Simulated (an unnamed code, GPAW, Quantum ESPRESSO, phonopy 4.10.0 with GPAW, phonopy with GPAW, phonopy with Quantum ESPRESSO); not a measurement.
# NaSrH3 (Pm-3m): converging finite-displacement phonons, part 3 of 3

Aim: how the phonons of NaSrH3 (Pm-3m) from displaced cells move with one setting.

Quantum ESPRESSO 7.5; DFT LDA, plane waves, GBRV ultrasoft pseudopotentials (first level; the others are named where they enter).

So far, highest optical zone-centre mode (no LO-TO term) (cm⁻¹): step 5 (from forces to phonons, Quantum ESPRESSO LDA (own cell)) 1290; step 7 (from forces to phonons, smearing 0.1 eV, LDA, phonopy 4.10.0 with GPAW) 1298; step 10 (from forces to phonons, smearing 0.02 eV, LDA, phonopy 4.10.0 with GPAW) 1298; step 13 (force constants by phonopy, smearing 0.05 eV, LDA, phonopy 4.10.0 with GPAW) 1298; step 16 (force constants by phonopy, smearing 0.2 eV, LDA, phonopy 4.10.0 with GPAW) 1298.

The structure was built from a prototype and need not be the compound's stable phase.

## 18. Forces on displaced atoms, smearing 0.4 eV

Level of this step: DFT LDA, scalar-relativistic, plane waves, GPAW PAW setups (GPAW).

The input, forces.py:

```python
import os
import numpy as np
from ase.io import read, write
from gpaw import GPAW, PW, FermiDirac
from glob import glob
from ase.parallel import parprint, world

def calculator(label):
    return GPAW(mode=PW(650), xc='LDA', kpts={'size': (6, 6, 6), 'gamma': True}, occupations=FermiDirac(0.4),
                convergence={'forces': 1e-4, 'density': 1e-7}, maxiter=200, txt=label + '.txt')

forces = []
for name in sorted(glob('POSCAR-*')):
    atoms = read(name, format='vasp')
    atoms.calc = calculator(name.replace('POSCAR', 'disp'))
    forces.append(atoms.get_forces())
    parprint(name, 'energy', round(atoms.get_potential_energy(), 6), 'eV  largest force', round(float(abs(forces[-1]).max()), 5), 'eV/A', flush=True)
if world.rank == 0:
    np.save('forces.npy', np.array(forces))
```

The input, POSCAR:

```
Na Sr H 
 1.0000000000000000
     4.5828917999999979    0.0000000000000000    0.0000000000000000
     0.0000000000000000    4.5828917999999979    0.0000000000000000
     0.0000000000000000    0.0000000000000000    4.5828917999999979
 Na  Sr  H  
   1   1   3
Direct
  0.0000000000000000  0.0000000000000000  0.0000000000000000
  0.4999999999999999  0.4999999999999999  0.4999999999999999
  0.4999999999999999  0.4999999999999999  0.0000000000000000
  0.4999999999999999  0.0000000000000000  0.4999999999999999
  0.0000000000000000  0.4999999999999999  0.4999999999999999
```

The input, displace.py:

```python
import phonopy
from phonopy.interface.calculator import read_crystal_structure, write_supercells_with_displacements

cell, info = read_crystal_structure('POSCAR', interface_mode='vasp')
ph = phonopy.Phonopy(cell, supercell_matrix=[1, 1, 1], primitive_matrix='P')
ph.generate_displacements(distance=0.02)
write_supercells_with_displacements('vasp', ph.supercell, ph.supercells_with_displacements)
ph.save('phonopy_disp.yaml')
print(len(ph.supercells_with_displacements), 'displaced supercells of', len(ph.supercell), 'atoms')
```

Run with:

```sh
$ python displace.py
$ mpirun -n 4 gpaw python forces.py
```

What it wrote:

```text
POSCAR-001 energy -14.549364 eV  largest force 0.01656 eV/A
POSCAR-002 energy -14.547897 eV  largest force 0.13823 eV/A
POSCAR-003 energy -14.548721 eV  largest force 0.08678 eV/A
```

The largest force components lie between 0.017 and 0.14 eV/Å.

## 19. From forces to phonons, smearing 0.4 eV

The input, phonons.py:

```python
import numpy as np
import phonopy

ph = phonopy.load('phonopy_disp.yaml', produce_fc=False, is_nac=False)
f = np.load('forces.npy')
ph.forces = f - f.mean(axis=1, keepdims=True)
ph.produce_force_constants()
ph.symmetrize_force_constants()
ph.run_qpoints([[0, 0, 0]])
print('THz', np.round(ph.qpoints.frequencies[0], 3))
ph.set_irreps([0, 0, 0], degeneracy_tolerance=0.05)
ph.show_irreps()
```

Run with:

```sh
$ python phonons.py
```

What it wrote:

```text
THz [-11.464 -11.464 -11.464  -9.445  -9.445  -9.445  -0.      0.      0.
   4.952   4.952   4.952  38.787  38.787  38.787]

-------------------------------
  Irreducible representations
-------------------------------
q-point: [0. 0. 0.]
Point group: m-3m
Point group at q-point: m-3m

Original rotation matrices:

     1         2         3         4         5         6
 --------  --------  --------  --------  --------  --------
  1  0  0  -1  0  0   0 -1  0   0  1  0  -1  0  0   1  0  0
  0  1  0   0 -1  0   1  0  0  -1  0  0   0 -1  0   0  1  0
  0  0  1   0  0 -1   0  0  1   0  0 -1   0  0  1   0  0 -1

     7         8         9        10        11        12
 --------  --------  --------  --------  --------  --------
[...]
13        14        15        16        17        18
 --------  --------  --------  --------  --------  --------
[...]
37        38        39        40        41        42
[...]
43        44        45        46        47        48
[...]
Transformation matrix:

 1.000  0.000  0.000
[...]
C2        sgd       C3        S6        C4        S4
[...]
C3        S6        C2        sgd       C3        S6
[...]
C4        S4        C3        S6        C4        S4
[...]
C3        S6        C2        sgd       C3        S6
 --------  --------  --------  --------  --------  --------
[...]
C2        sgd       C3        S6        C4        S4
 --------  --------  --------  --------  --------  --------
[...]
0  0 -1   0  0  1   0  0 -1   0  0  1   0  0 -1   0  0  1
  0 -1  0   0  1  0  -1  0  0   1  0  0   0  1  0   0 -1  0

Character table:

  1 ( -11.464): T2u
    ( 3,   0.0) ( 3, 180.0) ( 1, 180.0) ( 1,   0.0) ( 1, 180.0) ( 1,   0.0)
    ( 1, 180.0) ( 1,   0.0) ( 1, 180.0) ( 1,   0.0) ( 1,   0.0) ( 1, 180.0)
    ( 1, 180.0) ( 1,   0.0) ( 1,   0.0) ( 1, 180.0) ( 0,   0.0) ( 0,   0.0)
[...]
4 (  -9.445): T1u
[...]
7 (   0.000): T1u
[...]
10 (   4.952): T1u
[...]
13 (  38.787): T1u
[...]
( 0,   0.0) ( 0,   0.0) ( 1, 180.0) ( 1,   0.0) ( 0,   0.0) ( 0,   0.0)
    ( 1, 180.0) ( 1,   0.0) ( 0,   0.0) ( 0,   0.0) ( 1,   0.0) ( 1, 180.0)
```

The highest optical mode goes from 1290 cm⁻¹ in the first run to 1294 cm⁻¹ in the same cell.

## 20. Side by side: Quantum ESPRESSO LDA GBRV ultrasoft 45 (own cell) and GPAW LDA 650, width 0.4 eV

Numbers from this step:

- root-mean-square difference: 4.14 cm⁻¹
- largest difference: 4.95 cm⁻¹

Optical modes, paired by symmetry label. Frequencies side by side, by row:

```
q (reciprocal lattice)  mode  Quantum ESPRESSO LDA GBRV ultrasoft 45 (own cell) (cm⁻¹)  GPAW LDA 650, width 0.4 eV (cm⁻¹)
                 0 0 0     1                                                    -387.3                             -382.4
                 0 0 0     2                                                    -387.3                             -382.4
                 0 0 0     3                                                    -387.3                             -382.4
                 0 0 0     4                                                    -318.9                               -315
                 0 0 0     5                                                    -318.9                               -315
                 0 0 0     6                                                    -318.9                               -315
                 0 0 0    10                                                     169.4                              165.2
                 0 0 0    11                                                     169.4                              165.2
                 0 0 0    12                                                     169.4                              165.2
                 0 0 0    13                                                      1290                               1294
                 0 0 0    14                                                      1290                               1294
                 0 0 0    15                                                      1290                               1294
```

The largest difference on the solved modes is 5.0 cm⁻¹, 0.38 % of the first level's highest frequency, on a mode that goes from 387i to 382i cm⁻¹.

## 21. All levels side by side

Results are set side by side.

Optical modes at the zone centre, no LO-TO term. Levels:

```
                                            level  volume (Å³/atom)  highest (cm⁻¹)  median (cm⁻¹)  lowest optical (cm⁻¹)  imaginary modes
Quantum ESPRESSO LDA GBRV ultrasoft 45 (own cell)             19.25            1290          -74.8                 -387.3                6
                       GPAW LDA 650, width 0.1 eV             19.25            1298          -75.1                   -388                6
                      GPAW LDA 650, width 0.02 eV             19.25            1298          -75.1                   -388                6
                      GPAW LDA 650, width 0.05 eV             19.25            1298          -75.1                   -388                6
                       GPAW LDA 650, width 0.2 eV             19.25            1298          -74.8                 -387.5                6
                       GPAW LDA 650, width 0.4 eV             19.25            1294          -74.9                 -382.4                6
```

The highest mode spans 1290.5 to 1298.4 cm⁻¹ over the rows.

## 22. Summary of results

| Quantity | Value |
| --- | --- |
| space group after relaxation | Pm-3m |
| highest and lowest optical mode, Quantum ESPRESSO LDA GBRV ultrasoft 45 (own cell) | 1290 and -387 cm⁻¹ |
| highest and lowest optical mode, GPAW LDA 650, width 0.1 eV | 1298 and -388 cm⁻¹ |
| highest and lowest optical mode, GPAW LDA 650, width 0.02 eV | 1298 and -388 cm⁻¹ |
| highest and lowest optical mode, GPAW LDA 650, width 0.05 eV | 1298 and -388 cm⁻¹ |
| highest and lowest optical mode, GPAW LDA 650, width 0.2 eV | 1298 and -388 cm⁻¹ |
| highest and lowest optical mode, GPAW LDA 650, width 0.4 eV | 1294 and -382 cm⁻¹ |
| highest optical zone-centre mode (no LO-TO term) (first level) | 1290 cm⁻¹ |

Beside width 0.1 eV, width 0.02 eV, width 0.05 eV, width 0.2 eV and width 0.4 eV hold all modes within the tolerance of 13 cm⁻¹, so every setting tried is enough at that level. Against the plane-wave reference width 0.1 eV misses by 0.31 % of its highest frequency (root mean square), an offset that the series doesn't resolve (program, basis, potentials). With Quantum ESPRESSO LDA the optical modes of NaSrH3 at the zone centre run from 387i to 1290 cm⁻¹, so the structure is a saddle point at this level. Without the LO-TO term the highest polar mode is the transverse one. Every level has imaginary modes at the zone centre, so this structure is a saddle point. All members share one cell. These are harmonic frequencies at zero temperature: anharmonic shifts and linewidths and thermal expansion are left out. The unnamed code's run uses PAW files made for PBE under another functional. The structure is a hypothetical one, built on a prototype.

[Host names and launcher messages were left out of these logs when they were recorded.]

[Logs are printed without paths, hosts, clocks, repeated set-up lines and the standing remarks that a program may print on its own settings, such as how far it seeks lower states.]

[Hosts, paths, dates, database ids (printed as entryN), source tags and the programs' standing remarks are cut or masked in the printed files.]
